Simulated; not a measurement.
**Stack of 1T-ZrO2 under honeycomb GeC, upper layer turned by 180° in a perpendicular field**

Aim: how the stack of 1T-ZrO2 under honeycomb GeC, upper layer turned by 180° screens a field along its normal, and what the field does to its bands. A positive field points along +c.

Calculated with an electronic-structure code; plane-wave DFT, LDA, built-in PAW, in the first sound run; inputs show where later runs differ.

## Step 1: The starting structure

The cell holds 5 atoms: 2 O, 1 Zr, 1 C and 1 Ge. Its edges and angles: a = 3.255 Å, b = 3.255 Å, c = 42.191 Å, α = 90.0°, β = 90.0°, γ = 120.0°. Regions: layer 1: 1T-ZrO2, 3 atoms (2 O and 1 Zr); layer 2: honeycomb GeC, 2 atoms (1 C and 1 Ge). Vacuum lies along c.

## Step 2: Relaxing the slab

The starting cell is a guess, so the in-plane lattice and the atoms are relaxed first, with the slab cut off from its images along the normal.

Contents of input.yaml:

```yaml
crystal:
  lattice:
    - [3.255, 0.0, 0.0]
    - [-1.6275, 2.8189126893, 0.0]
    - [0.0, 0.0, 42.1913535859]
  atoms:
    - { symbol: O, position: [0.6666666667, 0.3333333333, 0.4337381583] }
    - { symbol: Zr, position: [0.0, 0.0, 0.4629663458] }
    - { symbol: O, position: [0.3333333333, 0.6666666667, 0.4921945332] }
    - { symbol: C, position: [0.6666666667, 0.3333333333, 0.5662618417] }
    - { symbol: Ge, position: [0.0, 0.0, 0.5662618417] }
  periodic: [true, true, false]
kpoints:
  mp_grid: { grid: [12, 12, 1] }
hamiltonian:
  xc: lda
scf:
  occupations: { method: fermi_dirac, width: 0.05 }
  convergence: { dr2_threshold: 1.0e-09 }
relax:
  f_tol: 0.004
  max_steps: 90
  cell: {}
output:
  write_potential: true
  write_density: true
  volumetric_format: npy
```

On the command line:

```
$ dft run input.yaml --threads 4 --pin off --max-ram 6144MiB --backend cpu --events-out ev --progress --plain --runs-dir out
```

Numbers of over 12 decimals in the logs are rounded to 6 here.

The program printed:

```text
Warning: relax.cell: scf.convergence.dr2_threshold = 1e-9 eV is looser than the 2.05684877764e-10 eV advised for a relaxation that steers and ends on the stress (1e-10 eV for each atom of the cell: 5, times the square of relax.cell.stress_2d_tol = 0.05 N/m over 15.6 Å (the atoms' height at the walk's start and 5 Å past either face), 3.207e-2 GPa, over a crystal's default 0.05). What an SCF threshold leaves in a stress goes as its square root, and in the free energy as the threshold itself, and one threshold admits the most on a small cell: [figures from the program's tests cut] Set scf.convergence.dr2_threshold to 2.05684877764e-10 eV or tighter. [rest of the remark cut]
Engine: dft, aarch64-unknown-linux-gnu
Pseudopotentials: kind: paw
Pseudopotential: O, paw, valence charge 6, recommended cutoff 420 eV (normal), O.paw
Pseudopotential: Zr, paw, valence charge 12, recommended cutoff 420 eV (normal), Zr.paw
Pseudopotential: C, paw, valence charge 4, recommended cutoff 420 eV (normal), C.paw
Pseudopotential: Ge, paw, valence charge 14, recommended cutoff 420 eV (normal), Ge.paw
Functional definition: SPW92
  exchange = slater_x
  correlation = pw_c
Crystal: 5 atoms, lattice volume = 387.129 Å³
Basis set: ecut = 420 eV, 7713 PW (Γ)
Bands: 26, of which v1, the nominal top of the filled ones, is band 21 counted from 1 (20 counted from 0)
Symmetry: 6 space group operations
Space group: P3m1 (ITA 156), of the structure as read, at distance tolerance 7.3e-5 Å
k-points: 19 of 144 (time reversal used)
Non-local potential: O, projectors of the file, l = 0: 2, l = 1: 2, l = 2: 1
Non-local potential: Zr, projectors of the file, l = 0: 3, l = 1: 2, l = 2: 2, l = 3: 2
Non-local potential: C, projectors of the file, l = 0: 2, l = 1: 2, l = 2: 1
Non-local potential: Ge, projectors of the file, l = 0: 2, l = 1: 2, l = 2: 3, l = 3: 1
PAW form: soft (Blöchl's): semilocal exchange-correlation on the pseudo side does not see the compensation charge
PAW frozen core: O, regenerated for the run's functional, and the local potential with it (the file was generated under x = pbe(κ = 0.804, μ = 0.219515), c = pbe(β = 0.066725))
PAW frozen core: Zr, regenerated for the run's functional, and the local potential with it (the file was generated under x = pbe(κ = 0.804, μ = 0.219515), c = pbe(β = 0.066725))
PAW frozen core: C, regenerated for the run's functional, and the local potential with it (the file was generated under x = pbe(κ = 0.804, μ = 0.219515), c = pbe(β = 0.066725))
PAW frozen core: Ge, regenerated for the run's functional, and the local potential with it (the file was generated under x = pbe(κ = 0.804, μ = 0.219515), c = pbe(β = 0.066725))
PAW one-centre angular grid: O, 110 points (default); XC on 64 Gauss nodes
PAW one-centre angular grid: Zr, 590 points (default); XC on 64 Gauss nodes
PAW one-centre angular grid: C, 110 points (default); XC on 64 Gauss nodes
PAW one-centre angular grid: Ge, 590 points (default); XC on 64 Gauss nodes
Initial density: superposition of atomic densities (neutral atoms: chi_scale 0, normalization atom), corrected by the library's trained network
Initial wavefunctions: pseudopotential atomic-orbital guess
Functional: x = slater, c = lda
SCF iter   1: F=—  HF=-9648.331311 eV  |F-HF|=—  |Δ(HF+E_count)|=         —  Δρ=8.29e-3  dr2=6.14e-1  ethr=1.77e-3  ⟨swp⟩=12.3  Hψ=3560  notcnv=0
preconditioner: auto → Resta (q_TF=auto, 1.884 Å⁻¹)  ε∞=1.9  [insulator: Δε(μ)=1.528 eV  Ē_g=9.497 eV  σ=0.050 eV  W_gap=1.00  n_scr=24 (ndim 8)  ℏωp=9.2 eV  f_vac=0.782  D(μ)=0.00/eV (n_scr^D=0)  ε∞_Penn≈1.9  vacuum switching on, ρ_ref=6.5e-3 e/Å³]
SCF iter   2: F=—  HF=-9648.227069 eV  |F-HF|=—  |Δ(HF+E_count)|=   1.04e-1  Δρ=7.90e-3  dr2=3.30e-1  ethr=1.46e-3  ⟨swp⟩=3.7  Hψ=1033  notcnv=0  defer=8
preconditioner: auto → LDOS  [insulator: Δε(μ)=0.223 eV  Ē_g=9.735 eV  σ=0.050 eV  W_gap=0.66  n_scr=24 (ndim 8)  ℏωp=9.2 eV  f_vac=0.781  D(μ)=0.60/eV (n_scr^D=6)  ε∞_Penn≈1.9  β→1.0]
SCF iter   3: F=—  HF=-9648.183849 eV  |F-HF|=—  |Δ(HF+E_count)|=   4.32e-2  Δρ=2.93e-3  dr2=1.23e-1  ethr=7.85e-4  ⟨swp⟩=3.7  Hψ=1126  notcnv=0  defer=1
SCF iter   4: F=—  HF=-9648.173002 eV  |F-HF|=—  |Δ(HF+E_count)|=   1.08e-2  Δρ=2.20e-3  dr2=2.54e-2  ethr=2.93e-4  ⟨swp⟩=3.8  Hψ=901  notcnv=0  defer=1
SCF iter   5: F=—  HF=-9648.169000 eV  |F-HF|=—  |Δ(HF+E_count)|=   4.00e-3  Δρ=6.51e-4  dr2=1.14e-2  ethr=6.04e-5  ⟨swp⟩=3.1  Hψ=990  notcnv=0  defer=1
SCF iter   6: F=—  HF=-9648.168080 eV  |F-HF|=—  |Δ(HF+E_count)|=   9.20e-4  Δρ=2.18e-4  dr2=3.52e-4  ethr=2.71e-5  ⟨swp⟩=1.5  Hψ=552  notcnv=0  defer=1
SCF iter   7: F=—  HF=-9648.168145 eV  |F-HF|=—  |Δ(HF+E_count)|=   6.49e-5  Δρ=1.02e-4  dr2=5.01e-5  ethr=8.39e-7  ⟨swp⟩=3.6  Hψ=1092  notcnv=0  defer=1
SCF iter   8: F=—  HF=-9648.168154 eV  |F-HF|=—  |Δ(HF+E_count)|=   9.28e-6  Δρ=5.46e-5  dr2=1.39e-4  ethr=1.19e-7  ⟨swp⟩=2.7  Hψ=818  notcnv=0  defer=1  recentre
SCF iter   9: F=—  HF=-9648.168150 eV  |F-HF|=—  |Δ(HF+E_count)|=   4.35e-6  Δρ=1.65e-5  dr2=8.82e-6  ethr=1.19e-7  ⟨swp⟩=2.7  Hψ=654  notcnv=0  defer=1
SCF iter  10: F=—  HF=-9648.168149 eV  |F-HF|=—  |Δ(HF+E_count)|=   6.32e-7  Δρ=3.46e-6  dr2=4.90e-7  ethr=2.10e-8  ⟨swp⟩=2.1  Hψ=635  notcnv=0  defer=1
SCF iter  11: F=—  HF=-9648.168150 eV  |F-HF|=—  |Δ(HF+E_count)|=   5.30e-7  Δρ=1.06e-6  dr2=1.57e-8  ethr=1.17e-9  ⟨swp⟩=2.9  Hψ=795  notcnv=0  defer=1
SCF iter  12: F=-9648.168150 eV  HF=-9648.168150 eV  |F-HF|=3.24e-10  |Δ(HF+E_count)|=   4.23e-9  Δρ=3.13e-7  dr2=3.88e-10  ethr=2.38e-12  ⟨swp⟩=10.9  Hψ=4699  notcnv=0
SCF 1 converged in 12 iterations: F = -9648.168150 eV  dr2 = 3.88e-10
  greatest PAW one-centre occupation: 0.998 electrons in one spin orbital (limit 2), on the Ge atom at site 4 (counted from 0), in its partial waves of l = 2
relax step   1: F+E_penalty+E_count = -9648.16814982 eV  Δ(F+E_penalty+E_count) = +0.000e0 eV  max|allowed force component| = 4.221e0 eV/Å  Δτ_max = 0.0000 Å  P = -13.836 N/m  Ω = 387.129 Å³  fix = [c, alpha, beta]  reactions: c +0.000 N/m  (12 SCF iters, accepted)
Crystal: 5 atoms, lattice volume = 383.316 Å³
Basis set: ecut = 420 eV, 7629 PW (Γ)
Initial density: handed on by an earlier stage of this run
Initial wavefunctions: those handed on with the density
iter 1 solved again at ethr=1.04e-3 eV; its pass at ethr=3.10e-3 eV (dr2=4.35e-1 eV) is discarded
SCF iter   1: F=—  HF=-9649.529873 eV  |F-HF|=—  |Δ(HF+E_count)|=         —  Δρ=9.72e-3  dr2=4.49e-1  ethr=1.04e-3  ⟨swp⟩=2.0  Hψ=4241  notcnv=0
[...]
[... from here on, the SCF cycles and remarks between the steps are left out ...]
relax step   4: F+E_penalty+E_count = -9649.54420145 eV  Δ(F+E_penalty+E_count) = -2.499e-2 eV  max|allowed force component| = 1.001e-1 eV/Å  Δτ_max = 0.1054 Å  P = -0.336 N/m  Ω = 377.298 Å³  energy of the carried Pulay correction = +6.450e-3 eV  fix = [c, alpha, beta]  reactions: c -0.000 N/m  (11 SCF iters, accepted)
relax step   5: F+E_penalty+E_count = -9649.54356638 eV  Δ(F+E_penalty+E_count) = +6.351e-4 eV  max|allowed force component| = 7.023e-2 eV/Å  Δτ_max = 0.1501 Å  P = -0.513 N/m  Ω = 377.430 Å³  energy of the carried Pulay correction = +6.362e-3 eV  fix = [c, alpha, beta]  (11 SCF iters, rejected (line search))
relax step   6: F+E_penalty+E_count = -9649.54685869 eV  Δ(F+E_penalty+E_count) = -2.657e-3 eV  max|allowed force component| = 1.131e-2 eV/Å  Δτ_max = 0.0731 Å  P = +0.037 N/m  Ω = 376.937 Å³  energy of the carried Pulay correction = +6.690e-3 eV  fix = [c, alpha, beta]  reactions: c +0.000 N/m  (11 SCF iters, accepted)
relax step   7: F+E_penalty+E_count = -9649.54686426 eV  Δ(F+E_penalty+E_count) = -5.574e-6 eV  max|allowed force component| = 4.919e-4 eV/Å  Δτ_max = 0.0057 Å  P = -0.001 N/m  Ω = 376.966 Å³  energy of the carried Pulay correction = +6.671e-3 eV  fix = [c, alpha, beta]  reactions: c -0.000 N/m  (8 SCF iters, accepted)
relax step   8: F+E_penalty+E_count = -9649.54112586 eV  Δ(F+E_penalty+E_count) = +5.738e-3 eV  max|allowed force component| = 9.993e-4 eV/Å  Δτ_max = 0.0000 Å  P = -0.115 N/m  Ω = 376.966 Å³  fix = [c, alpha, beta]  reactions: c -0.000 N/m  stress off target by 1.15e-1 N/m on what of the cell is left free  SCF on the basis re-selected at this cell (its energy is not comparable with the rows above)  (6 SCF iters)
relax step   9: F+E_penalty+E_count = -9649.54134207 eV  Δ(F+E_penalty+E_count) = -2.162e-4 eV  max|allowed force component| = 2.541e-3 eV/Å  Δτ_max = 0.0016 Å  P = +0.050 N/m  Ω = 376.666 Å³  energy of the carried Pulay correction = +2.021e-4 eV  fix = [c, alpha, beta]  reactions: c +0.000 N/m  (7 SCF iters, accepted)
relax step  10: F+E_penalty+E_count = -9649.54128198 eV  Δ(F+E_penalty+E_count) = +6.009e-5 eV  max|allowed force component| = 2.222e-5 eV/Å  Δτ_max = 0.0003 Å  P = +0.001 N/m  Ω = 376.762 Å³  energy of the carried Pulay correction = +1.376e-4 eV  fix = [c, alpha, beta]  reactions: c +0.000 N/m  (7 SCF iters, accepted)
iter 1 solved again at ethr=9.03e-8 eV; its pass at ethr=3.10e-3 eV (dr2=3.79e-5 eV) is discarded
SCF iter   1: F=—  HF=-9649.541107 eV  |F-HF|=—  |Δ(HF+E_count)|=         —  Δρ=2.40e-6  dr2=3.97e-9  ethr=9.03e-8  ⟨swp⟩=6.5  Hψ=5973  notcnv=0
eigensolver tolerance schedule: the retry pair's looser diagonalisation over-reported the residual by 9561.73 of it (diagonalisation noise at 0.39 of the residual, at the tolerance the schedule requests for it); recorded, not acted on — ethr = c·dr2/N_el stays at c = 1.0e-1
preconditioner: auto → Resta (q_TF=auto, 1.893 Å⁻¹)  ε∞=1.5  [insulator: Δε(μ)=1.288 eV  Ē_g=15.530 eV  σ=0.050 eV  W_gap=1.00  n_scr=24 (ndim 8)  ℏωp=11.2 eV  f_vac=0.792  D(μ)=0.00/eV (n_scr^D=0)  ε∞_Penn≈1.5  vacuum switching on, ρ_ref=1.7e-2 e/Å³]
SCF iter   2: F=—  HF=-9649.541115 eV  |F-HF|=—  |Δ(HF+E_count)|=   7.75e-6  Δρ=1.21e-6  dr2=1.57e-9  ethr=9.44e-12  ⟨swp⟩=6.2  Hψ=1999  notcnv=0
SCF iter   3: F=-9649.541115 eV  HF=-9649.541115 eV  |F-HF|=1.27e-10  |Δ(HF+E_count)|=  1.89e-10  Δρ=6.04e-7  dr2=2.97e-10  ethr=2.38e-12  ⟨swp⟩=18.7  Hψ=4476  notcnv=0
SCF 11 converged in 3 iterations: F = -9649.541115 eV  dr2 = 2.97e-10
relax step  11: F+E_penalty+E_count = -9649.54111485 eV  Δ(F+E_penalty+E_count) = +1.671e-4 eV  max|allowed force component| = 5.343e-5 eV/Å  Δτ_max = 0.0000 Å  P = -0.000 N/m  Ω = 376.762 Å³  fix = [c, alpha, beta]  reactions: c -0.000 N/m  stress off target by 4.43e-4 N/m on what of the cell is left free  SCF on the basis re-selected at this cell (its energy is not comparable with the rows above)  (3 SCF iters)
basis re-selected at this cell: Δ(F+E_penalty+E_count) = +1.671e-4 eV, ΔP = -0.002 N/m vs the last step (what re-selecting the basis moved, of the pressure what is left beyond the Pulay correction that the steps carried, after the strain that the cell walked since its last selection, with what the two solves' SCF thresholds leave and, on support functions, any second-order correction that the steps lacked; it is no m [...]
WARN: The output density's exchange-correlation potential varies sharply where the density is thin. Do not read a vacuum level from v_tot or v_xc, or from such a field of the output density. On a cell that repeats whose density bears no net charge and no dipole along the vacuum's axis use v_es (v_loc + v_h of the components); under efield.dipole_correction with no amplitude use v_es + v_field, which holds any externa [...]
SCF converged after 3 iterations
Free energy (F): -9649.541115 eV
Harris-Foulkes:  -9649.541115 eV  (|F-HF|=1.27e-10)
Internal energy: -9649.541115 eV  (E = F + TS)
E sigma→0 (E₀):  -9649.541115 eV
Entropy (-TS):   -0.000000 eV (-0.000 meV/atom)
Fermi energy:    -4.533417 eV
--- Per-component energies (eV) ---
  E_band       = -906.576404
  E_kinetic    = 886.777075
  E_local      = -148921.829640  (includes V_loc(G=0)·N_el)
  E_nonlocal   = 631.684281
  E_hartree    = 73741.353748
  E_xc         = -429.221363
  E_vxc        = -502.654492  (∫ρ·V_xc dr)
  E_paw        = -5177.193785  (= ΣΔE_a)
  E_vpaw       = -483.266129  (= ΣTr[D̂ρ^β])
  E_aug_tail   = 0.005334  (compensation charges beyond the density's cutoff)
  E_ewald      = 69616.347832
  E_core_change = 2.535403  (= ΣΔE_core)
  E_smearing   = -0.000000  (= −TS)
  E_closure    = -0.000000  (closes the sum)
  Σ components = -9649.541115   (vs F -9649.541115, Δ=0.00e0)
--- Forces (eV/Å), atoms counted from 1 ---
  atom   1  O      0.00000000     0.00000000     0.00007313
  atom   2  Zr    -0.00000000     0.00000000     0.00005899
  atom   3  O      0.00000000    -0.00000000     0.00013705
  atom   4  C      0.00000000    -0.00000000     0.00007902
  atom   5  Ge     0.00000000     0.00000000     0.00006990
  max |Σ_I F_I| component: 4.18e-4 eV/Å
--- 2D stress c σ (N/m, compression-positive) ---
       -0.000443       0.000000       0.000000
        0.000000      -0.000443       0.000000
        0.000000       0.000000      -0.000000
  P = ½ c Tr σ = -0.0004 N/m
--- Band table (eV; the first three rows and the last of 19) ---
  k-point 0: bands = [... 17 lower, -8.4164, -8.4164, -6.2415, -6.2415, -3.5512, -3.5512, -2.4596, -1.8596, ... 1 higher]
  k-point 1: bands = [... 17 lower, -8.5170, -8.3468, -6.9091, -6.4353, -3.5213, -3.3830, -2.2454, -1.6965, ... 1 higher]
  k-point 2: bands = [... 17 lower, -8.7473, -8.3690, -8.0997, -6.9056, -3.4739, -2.9624, -2.0525, -1.3891, ... 1 higher]
  k-point 18: bands = [... 17 lower, -9.3709, -9.3453, -8.6888, -5.1734, -3.8853, -2.8693, -2.1897, -2.1719, ... 1 higher]
  the weakly bound empty levels are not read free of the cell's end (no_gap_told)
--- Relaxed structure (9 steps of the walk, 8 accepted, 2 SCFs on fresh bases) ---
  F+E_penalty+E_count = -9649.54111485 eV   max|allowed force component| = 5.343e-5 eV/Å   (the final SCF, on the basis selected at the relaxed cell)
  cell:  # Å, volume = 376.7617 Å³
    - [3.211118, -3.2478879231442733e-18, 0]
    - [-1.605559, 2.780910, 0]
    - [0, 0, 42.1913535859]
  atoms:
    - { symbol: O, position: [0.666667, 0.333333, 0.442773] }
    - { symbol: Zr, position: [-3.3306690739078344e-17, -1.4802973661451848e-17, 0.465434] }
    - { symbol: O, position: [0.333333, 0.666667, 0.488098] }
    - { symbol: C, position: [0.666667, 0.333333, 0.562657] }
    - { symbol: Ge, position: [-3.330669073907783e-17, -1.4802973661453327e-17, 0.562462] }
```

Elapsed: 65 s, on 4 threads of Arm Neoverse V1, shared host; peak memory 0.72 GiB; 4.2 min of CPU time.

Relaxation path:

```
step  energy less that of the first step (eV)  largest force component (eV/Å)  volume (Å³)
   1                                   0.0000                          4.2207       387.13
   2                                  -1.1820                          1.7465       383.32
   3                                  -1.3511                          0.7944       374.54
   4                                  -1.3761                          0.1001       377.30
   5                                  -1.3754                          0.0702       377.43
   6                                  -1.3787                          0.0113       376.94
   7                                  -1.3787                          0.0005       376.97
  8*                                  -1.3730                          0.0010       376.97
   9                                  -1.3732                          0.0025       376.67
  10                                  -1.3731                          0.0000       376.76
 11*                                  -1.3730                          0.0001       376.76
```

Relaxation steps marked * repeat the geometry before them on a plane-wave basis chosen anew for their cell, so energy and pressure can jump there. Relaxation step 5 was tried and not accepted.

Forces are held to the 6 operations that the run works with; a distortion that breaks them can't arise in this run.

```
cell as run  before  after  change
      a (Å)   3.255  3.211  -1.3 %
      b (Å)   3.255  3.211  -1.3 %
```

The atoms that moved most (Å, along periodic axes as changes of fractional coordinates times the final cell, across vacuum about the mean position):

```
atom     dx     dy      dz  length
  O1  0.000  0.000   0.381   0.381
  O3  0.000  0.000  -0.173   0.173
 Ge5  0.000  0.000  -0.160   0.160
  C4  0.000  0.000  -0.152   0.152
 Zr2  0.000  0.000   0.104   0.104
```

The relaxed structure:

```xyz
5
Lattice="3.2111 0.0000 0.0000 -1.6056 2.7809 0.0000 0.0000 0.0000 42.1914" Properties=species:S:1:pos:R:3
O     1.6056    0.9270   18.6812
Zr    0.0000    0.0000   19.6373
O     0.0000    1.8539   20.5935
C     1.6056    0.9270   23.7393
Ge    0.0000    0.0000   23.7310
```

The lattice constant a goes from 3.255 to 3.211 Å.

(Continued in part 2 of 3.)

[Logs are printed without paths, hosts, clocks, repeated set-up lines and the standing remarks that a program may print on its own settings, such as how far it seeks lower states.]

[Hosts, paths, dates, database ids (printed as entryN), source tags and the programs' standing remarks are cut or masked in the printed files.]

[Maps of the electrostatic potential energy from the program leave out the sawtooth potential of an applied field or a dipole correction, so their vacuum need not be flat; planar profiles and work functions include it.]
